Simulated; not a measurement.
# Dielectric function and optical constants of Li3SCl (model structure)

Wanted: where Li3SCl (model structure) starts to absorb, how strongly, and its refractive index. The cell was made here by substitution or stacking, whether or not such a phase is known. It was built so: All Br replaced by Cl and O replaced by S in the Pm-3m structure of Li3BrO.

Main program and level: unnamed code; DFT, PBE, plane-wave PAW, default files, scalar-relativistic, independent-particle optical response without local fields.

## Step 1: The structure

Symmetry: Pm-3m, No. 221, cubic system. Conventional cell: a = 4.190 Å, b = 4.190 Å, c = 4.190 Å, α = 90.00°, β = 90.00°, γ = 90.00°. Nearest to Cl lie 12 Li at 2.96 Å. Nearest to S lie 6 Li at 2.10 Å. Nearest to Li lie 2 S at 2.10 Å and 4 Cl at 2.96 Å and 8 Li at 2.96 Å. All Br replaced by Cl and O replaced by S in the Pm-3m structure of Li3BrO. Farther neighbours and most contacts between anions are not listed.

## Step 2: Relaxation

Spectra hang on bond lengths, so the cell is first brought to its minimum.

This step: DFT, PBE, plane-wave PAW, default files, scalar-relativistic, relaxation.

Input file input.yaml:

```yaml
crystal:
  lattice:
    - [4.19048842, 0.0, 0.0]
    - [0.0, 4.19048842, 0.0]
    - [0.0, 0.0, 4.19048842]
  atoms:
    - { symbol: Cl, position: [0.5, 0.5, 0.5] }
    - { symbol: S, position: [0.0, 0.0, 0.0] }
    - { symbol: Li, position: [0.0, 0.0, 0.5] }
    - { symbol: Li, position: [0.0, 0.5, 0.0] }
    - { symbol: Li, position: [0.5, 0.0, 0.0] }
kpoints:
  mp_grid: { grid: [5, 5, 5] }
scf:
  occupations: { method: fermi_dirac, width: 0.05 }
hamiltonian:
  xc: pbe
  pseudopotentials: { kind: paw }
output:
  forces: true
  stress: true
relax:
  f_tol: 0.02
  max_steps: 50
  cell: {}
```

Command:

```sh
dft run input.yaml --threads 2 --pin off --max-ram 5120MiB --backend cpu --events-out ev --progress --plain --runs-dir out
```

Numbers of over 12 decimals in the logs are rounded to 6 here.

Output:

```text
Engine: dft, aarch64-unknown-linux-gnu
Pseudopotentials: kind: paw
Pseudopotential: Cl, paw, valence charge 7, recommended cutoff 420 eV (normal), Cl.paw
Pseudopotential: S, paw, valence charge 6, recommended cutoff 420 eV (normal), S.paw
Pseudopotential: Li, paw, valence charge 3, recommended cutoff 420 eV (normal), Li.paw
Functional definition: PBE
  parameter kappa = 0.804
  parameter beta = 0.066725
  exchange = pbe_x(kappa = kappa, mu = beta*pi^2/3)
  correlation = pbe_c(beta = beta)
Crystal: 5 atoms, lattice volume = 73.586 Å³
Basis set: ecut = 420 eV, 1419 PW (Γ), exchange–correlation on 60×60×60 points (8 copies of the dense FFT grid, shifted against one another)
Bands: 16, of which v1, the nominal top of the filled ones, is band 11 counted from 1 (10 counted from 0)
Symmetry: 48 space group operations
Space group: Pm-3m (ITA 221), of the structure as read, at distance tolerance 4.2e-5 Å
k-points: 10 of 125
Non-local potential: Cl, projectors of the file, l = 0: 2, l = 1: 2, l = 2: 2
Non-local potential: S, projectors of the file, l = 0: 2, l = 1: 2, l = 2: 2
Non-local potential: Li, projectors of the file, l = 0: 3, l = 1: 2, l = 2: 1
PAW form: soft (Blöchl's): semilocal exchange-correlation on the pseudo side does not see the compensation charge
PAW one-centre angular grid: Cl, 110 points (default); XC on 64 Gauss nodes
PAW one-centre angular grid: S, 110 points (default); XC on 64 Gauss nodes
PAW one-centre angular grid: Li, 110 points (default); XC on 64 Gauss nodes
Initial density: superposition of atomic densities (neutral atoms: chi_scale 0, normalization atom), corrected by the library's trained network
Initial wavefunctions: pseudopotential atomic-orbital guess
Functional: x = pbe(κ = 0.804, μ = 0.219515), c = pbe(β = 0.066725)
SCF iter   1: F=—  HF=-2601.717055 eV  |F-HF|=—  |Δ(HF+E_count)|=         —  Δρ=1.82e-3  dr2=6.36e-3  ethr=1.77e-3  ⟨swp⟩=5.5  Hψ=826  notcnv=0
preconditioner: auto → Resta (q_TF=auto, 2.231 Å⁻¹)  ε∞=3.2  [insulator: Δε(μ)=4.271 eV  Ē_g=11.578 eV  σ=0.050 eV  W_gap=1.00  n_scr=18 (ndim 8)  ℏωp=17.3 eV  f_vac=0.000  D(μ)=0.00/eV (n_scr^D=0)  ε∞_Penn≈3.2]
SCF iter   2: F=—  HF=-2601.714081 eV  |F-HF|=—  |Δ(HF+E_count)|=   2.97e-3  Δρ=5.81e-4  dr2=5.92e-4  ethr=2.89e-5  ⟨swp⟩=1.8  Hψ=268  notcnv=0
SCF iter   3: F=—  HF=-2601.713917 eV  |F-HF|=—  |Δ(HF+E_count)|=   1.64e-4  Δρ=2.93e-4  dr2=1.04e-4  ethr=2.69e-6  ⟨swp⟩=2.0  Hψ=174  notcnv=0
SCF iter   4: F=—  HF=-2601.713910 eV  |F-HF|=—  |Δ(HF+E_count)|=   6.65e-6  Δρ=6.35e-5  dr2=2.96e-6  ethr=4.71e-7  ⟨swp⟩=2.3  Hψ=208  notcnv=0
SCF iter   5: F=—  HF=-2601.714130 eV  |F-HF|=—  |Δ(HF+E_count)|=   2.20e-4  Δρ=1.55e-5  dr2=1.62e-7  ethr=1.35e-8  ⟨swp⟩=2.0  Hψ=260  notcnv=0
SCF iter   6: F=-2601.714130 eV  HF=-2601.714130 eV  |F-HF|=1.92e-9  |Δ(HF+E_count)|=   1.46e-7  Δρ=2.02e-6  dr2=2.59e-9  ethr=4.55e-10  ⟨swp⟩=4.0  Hψ=495  notcnv=0
SCF 1 converged in 6 iterations: F = -2601.714130 eV  dr2 = 2.59e-9
  greatest PAW one-centre occupation: 1.000 electrons in one spin orbital (limit 2), on the Li atom at site 4 (counted from 0), in its partial waves of l = 0
relax step   1: F+E_penalty+E_count = -2601.71412994 eV  Δ(F+E_penalty+E_count) = +0.000e0 eV  max|allowed force component| = 2.196e-30 eV/Å  Δτ_max = 0.0000 Å  P = +13.501 GPa  Ω = 73.586 Å³  (6 SCF iters, dr2 threshold 1.00e-7 eV, accepted)
Crystal: 5 atoms, lattice volume = 83.167 Å³
Basis set: ecut = 420 eV, 1647 PW (Γ), exchange–correlation on 60×60×60 points (8 copies of the dense FFT grid, shifted against one another)
Initial density: handed on by an earlier stage of this run
Initial wavefunctions: those handed on with the density
iter 1 solved again at ethr=9.89e-4 eV; its pass at ethr=3.10e-3 eV (dr2=2.18e-1 eV) is discarded
SCF iter   1: F=—  HF=-2602.354246 eV  |F-HF|=—  |Δ(HF+E_count)|=         —  Δρ=9.09e-3  dr2=2.16e-1  ethr=9.89e-4  ⟨swp⟩=1.0  Hψ=1024  notcnv=0
preconditioner: auto → Resta (q_TF=auto, 2.186 Å⁻¹)  ε∞=3.1  [insulator: Δε(μ)=4.286 eV  Ē_g=11.158 eV  σ=0.050 eV  W_gap=1.00  n_scr=18 (ndim 8)  ℏωp=16.3 eV  f_vac=0.000  D(μ)=0.00/eV (n_scr^D=0)  ε∞_Penn≈3.1]
SCF iter   2: F=—  HF=-2602.283092 eV  |F-HF|=—  |Δ(HF+E_count)|=   7.12e-2  Δρ=3.24e-3  dr2=2.79e-2  ethr=9.83e-4  ⟨swp⟩=2.1  Hψ=238  notcnv=0
SCF iter   3: F=—  HF=-2602.272885 eV  |F-HF|=—  |Δ(HF+E_count)|=   1.02e-2  Δρ=1.67e-3  dr2=4.06e-3  ethr=1.27e-4  ⟨swp⟩=2.1  Hψ=278  notcnv=0  defer=9
SCF iter   4: F=—  HF=-2602.272064 eV  |F-HF|=—  |Δ(HF+E_count)|=   8.21e-4  Δρ=2.72e-4  dr2=6.68e-5  ethr=1.85e-5  ⟨swp⟩=2.5  Hψ=211  notcnv=0  defer=9
SCF iter   5: F=—  HF=-2602.272398 eV  |F-HF|=—  |Δ(HF+E_count)|=   3.34e-4  Δρ=7.54e-5  dr2=4.55e-6  ethr=3.04e-7  ⟨swp⟩=2.0  Hψ=231  notcnv=0  defer=9
SCF iter   6: F=-2602.272403 eV  HF=-2602.272402 eV  |F-HF|=2.72e-7  |Δ(HF+E_count)|=   4.56e-6  Δρ=1.32e-5  dr2=1.49e-7  ethr=2.27e-9  ⟨swp⟩=4.3  Hψ=510  notcnv=0
SCF 2 converged in 6 iterations: F = -2602.272403 eV  dr2 = 1.49e-7
relax step   2: F+E_penalty+E_count = -2602.27240256 eV  Δ(F+E_penalty+E_count) = -5.583e-1 eV  max|allowed force component| = 2.334e-30 eV/Å  Δτ_max = 0.0000 Å  P = +5.852 GPa  Ω = 83.167 Å³  energy of the carried Pulay correction = -1.113e-4 eV  (6 SCF iters, dr2 threshold 5.00e-7 eV, accepted)
Crystal: 5 atoms, lattice volume = 92.342 Å³
Basis set: ecut = 420 eV, 1839 PW (Γ), exchange–correlation on 60×60×60 points (8 copies of the dense FFT grid, shifted against one another)
iter 1 solved again at ethr=6.23e-4 eV; its pass at ethr=3.10e-3 eV (dr2=1.37e-1 eV) is discarded
SCF iter   1: F=—  HF=-2602.522799 eV  |F-HF|=—  |Δ(HF+E_count)|=         —  Δρ=6.73e-3  dr2=1.37e-1  ethr=6.23e-4  ⟨swp⟩=1.0  Hψ=1040  notcnv=0
preconditioner: auto → Resta (q_TF=auto, 2.148 Å⁻¹)  ε∞=3.1  [insulator: Δε(μ)=4.203 eV  Ē_g=10.775 eV  σ=0.050 eV  W_gap=1.00  n_scr=18 (ndim 8)  ℏωp=15.5 eV  f_vac=0.000  D(μ)=0.00/eV (n_scr^D=0)  ε∞_Penn≈3.1]
SCF iter   2: F=—  HF=-2602.477830 eV  |F-HF|=—  |Δ(HF+E_count)|=   4.50e-2  Δρ=2.43e-3  dr2=1.77e-2  ethr=6.23e-4  ⟨swp⟩=2.3  Hψ=246  notcnv=0
SCF iter   3: F=—  HF=-2602.471494 eV  |F-HF|=—  |Δ(HF+E_count)|=   6.34e-3  Δρ=1.28e-3  dr2=2.97e-3  ethr=8.03e-5  ⟨swp⟩=2.0  Hψ=257  notcnv=0  defer=5
SCF iter   4: F=—  HF=-2602.470902 eV  |F-HF|=—  |Δ(HF+E_count)|=   5.92e-4  Δρ=2.21e-4  dr2=4.88e-5  ethr=1.35e-5  ⟨swp⟩=2.6  Hψ=215  notcnv=0  defer=5
SCF iter   5: F=—  HF=-2602.471186 eV  |F-HF|=—  |Δ(HF+E_count)|=   2.85e-4  Δρ=5.86e-5  dr2=3.30e-6  ethr=2.22e-7  ⟨swp⟩=2.0  Hψ=252  notcnv=0  defer=5
SCF iter   6: F=-2602.471192 eV  HF=-2602.471192 eV  |F-HF|=2.37e-7  |Δ(HF+E_count)|=   5.45e-6  Δρ=1.13e-5  dr2=1.00e-7  ethr=2.27e-9  ⟨swp⟩=4.5  Hψ=510  notcnv=0
SCF 3 converged in 6 iterations: F = -2602.471192 eV  dr2 = 1.00e-7
  greatest PAW one-centre occupation: 1.000 electrons in one spin orbital (limit 2), on the Li atom at site 2 (counted from 0), in its partial waves of l = 0
relax step   3: F+E_penalty+E_count = -2602.47119205 eV  Δ(F+E_penalty+E_count) = -1.988e-1 eV  max|allowed force component| = 1.150e-30 eV/Å  Δτ_max = 0.0000 Å  P = +1.445 GPa  Ω = 92.342 Å³  energy of the carried Pulay correction = -2.059e-4 eV  (6 SCF iters, dr2 threshold 5.00e-7 eV, accepted)
[...]
relax step   4: F+E_penalty+E_count = -2602.48912554 eV  Δ(F+E_penalty+E_count) = -1.793e-2 eV  max|allowed force component| = 9.105e-31 eV/Å  Δτ_max = 0.0000 Å  P = +0.252 GPa  Ω = 95.804 Å³  energy of the carried Pulay correction = -2.390e-4 eV  (6 SCF iters, dr2 threshold 5.00e-7 eV, accepted)
[...]
relax step   5: F+E_penalty+E_count = -2602.48975538 eV  Δ(F+E_penalty+E_count) = -6.298e-4 eV  max|allowed force component| = 2.540e-30 eV/Å  Δτ_max = 0.0000 Å  P = +0.004 GPa  Ω = 96.605 Å³  energy of the carried Pulay correction = -2.465e-4 eV  (5 SCF iters, dr2 threshold 1.59e-7 eV, accepted)
[...]
relax step   6: F+E_penalty+E_count = -2602.49228736 eV  Δ(F+E_penalty+E_count) = -2.532e-3 eV  max|allowed force component| = 1.307e-30 eV/Å  Δτ_max = 0.0000 Å  P = +0.059 GPa  Ω = 96.605 Å³  stress off target by 5.87e-2 GPa  SCF on the basis re-selected at this cell (its energy is not comparable with the rows above)  (7 SCF iters)
[...]
relax step   7: F+E_penalty+E_count = -2602.49232164 eV  Δ(F+E_penalty+E_count) = -3.428e-5 eV  max|allowed force component| = 2.180e-30 eV/Å  Δτ_max = 0.0000 Å  P = +0.002 GPa  Ω = 96.796 Å³  energy of the carried Pulay correction = -1.924e-6 eV  (5 SCF iters, dr2 threshold 8.60e-9 eV, accepted)
iter 1 solved again at ethr=3.80e-7 eV; its pass at ethr=3.10e-3 eV (dr2=8.36e-5 eV) is discarded
SCF iter   1: F=—  HF=-2602.492463 eV  |F-HF|=—  |Δ(HF+E_count)|=         —  Δρ=4.85e-6  dr2=1.49e-8  ethr=3.80e-7  ⟨swp⟩=2.9  Hψ=1231  notcnv=0
eigensolver tolerance schedule: the retry pair's looser diagonalisation over-reported the residual by 5613.31 of it (diagonalisation noise at 2.21 of the residual, at the tolerance the schedule requests for it); recorded, not acted on — ethr = c·dr2/N_el stays at c = 1.0e-1
preconditioner: auto → Resta (q_TF=auto, 2.131 Å⁻¹)  ε∞=3.1  [insulator: Δε(μ)=4.126 eV  Ē_g=10.544 eV  σ=0.050 eV  W_gap=1.00  n_scr=18 (ndim 8)  ℏωp=15.1 eV  f_vac=0.000  D(μ)=0.00/eV (n_scr^D=0)  ε∞_Penn≈3.1]
SCF iter   2: F=—  HF=-2602.492324 eV  |F-HF|=—  |Δ(HF+E_count)|=   1.39e-4  Δρ=2.52e-6  dr2=6.35e-9  ethr=6.77e-11  ⟨swp⟩=3.0  Hψ=372  notcnv=0
SCF iter   3: F=—  HF=-2602.492324 eV  |F-HF|=—  |Δ(HF+E_count)|=   1.11e-9  Δρ=1.59e-6  dr2=2.19e-9  ethr=2.89e-11  ⟨swp⟩=1.1  Hψ=167  notcnv=0
SCF iter   4: F=—  HF=-2602.492324 eV  |F-HF|=—  |Δ(HF+E_count)|=   1.67e-9  Δρ=5.14e-7  dr2=1.49e-10  ethr=9.95e-12  ⟨swp⟩=2.0  Hψ=230  notcnv=0
SCF iter   5: F=-2602.492324 eV  HF=-2602.492324 eV  |F-HF|=2.73e-12  |Δ(HF+E_count)|=  3.49e-10  Δρ=1.02e-7  dr2=1.33e-11  ethr=1.00e-12  ⟨swp⟩=4.1  Hψ=495  notcnv=0
SCF 8 converged in 5 iterations: F = -2602.492324 eV  dr2 = 1.33e-11
relax step   8: F+E_penalty+E_count = -2602.49232380 eV  Δ(F+E_penalty+E_count) = -2.153e-6 eV  max|allowed force component| = 1.339e-30 eV/Å  Δτ_max = 0.0000 Å  P = +0.002 GPa  Ω = 96.796 Å³  stress off target by 2.07e-3 GPa  SCF on the basis re-selected at this cell (its energy is not comparable with the rows above)  (5 SCF iters)
basis re-selected at this cell: Δ(F+E_penalty+E_count) = -2.153e-6 eV, ΔP = -0.000 GPa vs the last step (what re-selecting the basis moved, of the pressure what is left beyond the Pulay correction that the steps carried, after the strain that the cell walked since its last selection, with what the two solves' SCF thresholds leave and, on support functions, any second-order correction that the steps lacked; it is no m [...]
SCF converged after 5 iterations
Free energy (F): -2602.492324 eV
Harris-Foulkes:  -2602.492324 eV  (|F-HF|=2.73e-12)
Internal energy: -2602.492324 eV  (E = F + TS)
E sigma→0 (E₀):  -2602.492324 eV
Fermi energy:    2.906118 eV
--- Per-component energies (eV) ---
  E_band       = -306.388134
  E_kinetic    = 334.830001
  E_local      = -792.802627  (includes V_loc(G=0)·N_el)
  E_nonlocal   = -42.779711
  E_hartree    = 243.631271
  E_xc         = -237.987512
  E_vxc        = -252.877976  (∫ρ·V_xc dr)
  E_paw        = -1322.787272  (= ΣΔE_a)
  E_vpaw       = -40.020519  (= ΣTr[D̂ρ^β])
  E_aug_tail   = 0.000137  (compensation charges beyond the density's cutoff)
  E_ewald      = -784.596613
  E_smearing   = -0.000000  (= −TS)
  E_closure    = 0.000000  (closes the sum)
  Σ components = -2602.492324   (vs F -2602.492324, Δ=0.00e0)
--- Forces (eV/Å), atoms counted from 1 ---
  atom   1  Cl    -0.00000000     0.00000000    -0.00000000
  atom   2  S      0.00000000     0.00000000    -0.00000000
  atom   3  Li     0.00000000     0.00000000    -0.00000000
  atom   4  Li     0.00000000    -0.00000000     0.00000000
  atom   5  Li    -0.00000000     0.00000000     0.00000000
  max |Σ_I F_I| component: 1.61e-30 eV/Å
--- Stress (GPa, compression-positive) ---
        0.002072       0.000000       0.000000
        0.000000       0.002072       0.000000
        0.000000       0.000000       0.002072
  P = ⅓ Tr σ = 0.0021 GPa (0.021 kbar)
--- Relaxed structure (6 steps of the walk, 6 accepted, 2 SCFs on fresh bases) ---
  F+E_penalty+E_count = -2602.49232380 eV   max|allowed force component| = 1.339e-30 eV/Å   (the final SCF, on the basis selected at the relaxed cell)
  cell:  # Å, volume = 96.7965 Å³
    - [4.591485, 0, 0]
    - [0, 4.591485, 0]
    - [0, 0, 4.591485]
  atoms:
    - { symbol: Cl, position: [0.5, 0.5, 0.5] }
    - { symbol: S, position: [0, 0, 0] }
    - { symbol: Li, position: [0, 0, 0.5] }
    - { symbol: Li, position: [0, 0.5, 0] }
    - { symbol: Li, position: [0.5, 0, 0] }
```

Elapsed: 4.5 s, on 2 threads of Arm Neoverse V1, shared host; peak memory 0.33 GiB; 8.4 s of CPU time.

The steps of the relaxation:

```
step  energy less that of the first step (eV)  largest force component (eV/Å)  pressure (GPa)  volume (Å³)
   1                                   0.0000                          0.0000           13.50        73.59
   2                                  -0.5583                          0.0000            5.85        83.17
   3                                  -0.7571                          0.0000            1.45        92.34
   4                                  -0.7750                          0.0000            0.25        95.80
   5                                  -0.7756                          0.0000            0.00        96.61
  6*                                  -0.7782                          0.0000            0.06        96.61
   7                                  -0.7782                          0.0000            0.00        96.80
  8*                                  -0.7782                          0.0000            0.00        96.80
```

Relaxation steps marked * repeat the geometry before them on a plane-wave basis chosen anew for their cell, so energy and pressure can jump there.

Forces are held to the 48 operations that the run works with; a distortion that breaks them can't arise in this run.

```
conventional cell, symmetrised  before  after   change
                         a (Å)   4.190  4.591   +9.6 %
                         b (Å)   4.190  4.591   +9.6 %
                         c (Å)   4.190  4.591   +9.6 %
              volume (Å³/atom)   14.72  19.36  +31.5 %
```

Final coordinates:

```xyz
5
Lattice="4.5915 0.0000 0.0000 0.0000 4.5915 0.0000 0.0000 0.0000 4.5915" Properties=species:S:1:pos:R:3 pbc="T T T"
Cl    2.2957    2.2957    2.2957
S     0.0000    0.0000    0.0000
Li    0.0000    0.0000    2.2957
Li    0.0000    2.2957    0.0000
Li    2.2957    0.0000    0.0000
```

The relaxation ends with a pressure of 0.00 GPa.

## Step 3: Ground state and bands

The self-consistent density comes first; it also tells whether there is a gap, which decides the occupations and the need for a Drude term.

This step: DFT, PBE, plane-wave PAW, default files, scalar-relativistic, ground state.

Input file input.yaml:

```yaml
crystal:
  lattice:
    - [4.5914851977, 0.0, 0.0]
    - [0.0, 4.5914851977, 0.0]
    - [0.0, 0.0, 4.5914851977]
  atoms:
    - { symbol: Cl, position: [0.5, 0.5, 0.5] }
    - { symbol: S, position: [0.0, 0.0, 0.0] }
    - { symbol: Li, position: [0.0, 0.0, 0.5] }
    - { symbol: Li, position: [0.0, 0.5, 0.0] }
    - { symbol: Li, position: [0.5, 0.0, 0.0] }
kpoints:
  mp_grid: { grid: [5, 5, 5] }
  band_path:
    path:
      - [[0.0, 0.0, 0.0], [0.0, 0.5, 0.0], [0.5, 0.5, 0.0], [0.0, 0.0, 0.0], [0.5, 0.5, 0.5], [0.0, 0.5, 0.0]]
      - [[0.5, 0.5, 0.0], [0.5, 0.5, 0.5]]
    npoints: 11
scf:
  occupations: { method: fermi_dirac, width: 0.05 }
  n_extra_bands: 9
hamiltonian:
  xc: pbe
  pseudopotentials: { kind: paw }
output:
  forces: true
  stress: true
  populations: true
  write_bands: true
```

Output:

```text
[...]
Crystal: 5 atoms, lattice volume = 96.796 Å³
Basis set: ecut = 420 eV, 1863 PW (Γ), exchange–correlation on 64×64×64 points (8 copies of the dense FFT grid, shifted against one another)
Bands: 20, of which v1, the nominal top of the filled ones, is band 11 counted from 1 (10 counted from 0)
Symmetry: 48 space group operations
[...]
k-points: 10 of 125
[...]
SCF iter   1: F=—  HF=-2602.494310 eV  |F-HF|=—  |Δ(HF+E_count)|=         —  Δρ=1.18e-3  dr2=3.66e-3  ethr=1.77e-3  ⟨swp⟩=6.3  Hψ=1003  notcnv=0  defer=3
[...]
SCF iter   6: F=-2602.492324 eV  HF=-2602.492324 eV  |F-HF|=3.82e-9  |Δ(HF+E_count)|=   2.41e-7  Δρ=1.46e-6  dr2=3.35e-9  ethr=4.55e-10  ⟨swp⟩=8.2  Hψ=938  notcnv=0
SCF 1 converged in 6 iterations: F = -2602.492324 eV  dr2 = 3.35e-9
[...]
NSCF: frozen V_eff on 68 k-points
SCF converged after 6 iterations
Free energy (F): -2602.492324 eV
[...]
Internal energy: -2602.492324 eV  (E = F + TS)
E sigma→0 (E₀):  -2602.492324 eV
Fermi energy:    2.906168 eV
[...]
--- Stress (GPa, compression-positive) ---
        0.002074       0.000000       0.000000
        0.000000       0.002074       0.000000
        0.000000       0.000000       0.002074
  P = ⅓ Tr σ = 0.0021 GPa (0.021 kbar)
--- Band table (eV; the first three rows and the last of 10) ---
  k-point 0: bands = [... 7 lower, -0.9247, 0.4792, 0.4792, 0.4792, 4.9043, 7.2678, 7.2678, 10.5663, ... 5 higher]
  k-point 1: bands = [... 7 lower, -0.7920, 0.1913, 0.3548, 0.3548, 5.5083, 7.3580, 7.6264, 9.3359, ... 5 higher]
  k-point 2: bands = [... 7 lower, -0.4420, -0.2484, 0.0144, 0.0144, 6.7920, 7.5456, 7.9516, 8.6565, ... 5 higher]
  k-point 9: bands = [... 7 lower, -0.8803, 0.1180, 0.1180, 0.3560, 6.4938, 6.9063, 6.9063, 9.0188, ... 5 higher]
--- Löwdin populations: 5 sites ---
  site symbol       q [e]
     0     Cl      7.6398
     1      S      7.1973
     2     Li      2.3300
     3     Li      2.3300
     4     Li      2.3300
  spilling = 0.007857 (of n_electrons = 22.000000)
```

Wall time 2.6 s (2 threads); peak memory 0.33 GiB; 4.5 s of CPU time.

In the SCF lines HF is the Harris–Foulkes energy and dr2 the Hartree energy of the density residual, in eV; the loop may stop once dr2 is under the threshold and the program's other checks hold. Hψ counts applications of the Hamiltonian.

This step gave:

| Quantity | Value |
| --- | --- |
| free energy | -2602.4923 eV |
| Fermi energy | 2.906 eV |
| gap by band count | 4.126 eV |
| electrons | 22 |
| symmetry operations | 48 |
| pressure | 0.002074 GPa |
| gap on the k-mesh | 4.126 eV |
| volume | 96.80 Å³ |
| gap on the path | 4.089 eV |
| least direct gap on the path | 4.162 eV |

There is a gap, 4.09 eV on the path, so no carriers' term is needed. The cell is left with a pressure of 0.0 GPa after its relaxation.

Electronic bands along the path, in eV, zero at the Fermi level; v1 is the highest filled band, c1 the lowest empty one:

```
          point     v4     v3     v2     v1    c1    c2    c3    c4
              Γ  -3.83  -2.43  -2.43  -2.43  2.00  4.36  4.36  7.66
0.45 of the way  -3.66  -2.78  -2.59  -2.59  2.76  4.48  4.80  6.29
              X  -3.18  -3.18  -3.06  -3.06  4.31  4.68  4.88  5.67
0.45 of the way  -3.13  -3.00  -2.54  -2.52  3.04  4.84  5.14  5.24
              M  -3.08  -2.91  -2.09  -2.09  2.07  4.58  4.59  4.59
0.45 of the way  -3.40  -2.94  -2.76  -2.25  2.98  4.50  5.29  5.39
              Γ  -3.83  -2.43  -2.43  -2.43  2.00  4.36  4.36  7.66
0.45 of the way  -3.64  -2.78  -2.51  -2.51  3.37  4.47  4.47  5.13
              R  -3.74  -2.88  -2.88  -2.88  3.97  3.97  3.97  6.95
0.45 of the way  -3.51  -2.96  -2.42  -2.35  3.16  4.00  4.39  5.37
              X  -3.18  -3.18  -3.06  -3.06  4.31  4.68  4.88  5.67
      jump to M  -3.08  -2.91  -2.09  -2.09  2.07  4.58  4.59  4.59
0.55 of the way  -3.48  -2.90  -2.47  -2.47  3.09  4.14  4.14  5.46
              R  -3.74  -2.88  -2.88  -2.88  3.97  3.97  3.97  6.95
```

(Continued in part 2 of 3.)

[Logs are printed without paths, hosts, clocks, repeated set-up lines and the standing remarks that a program may print on its own settings, such as how far it seeks lower states.]

[Hosts, paths, dates, database ids (printed as entryN), source tags and the programs' standing remarks are cut or masked in the printed files.]
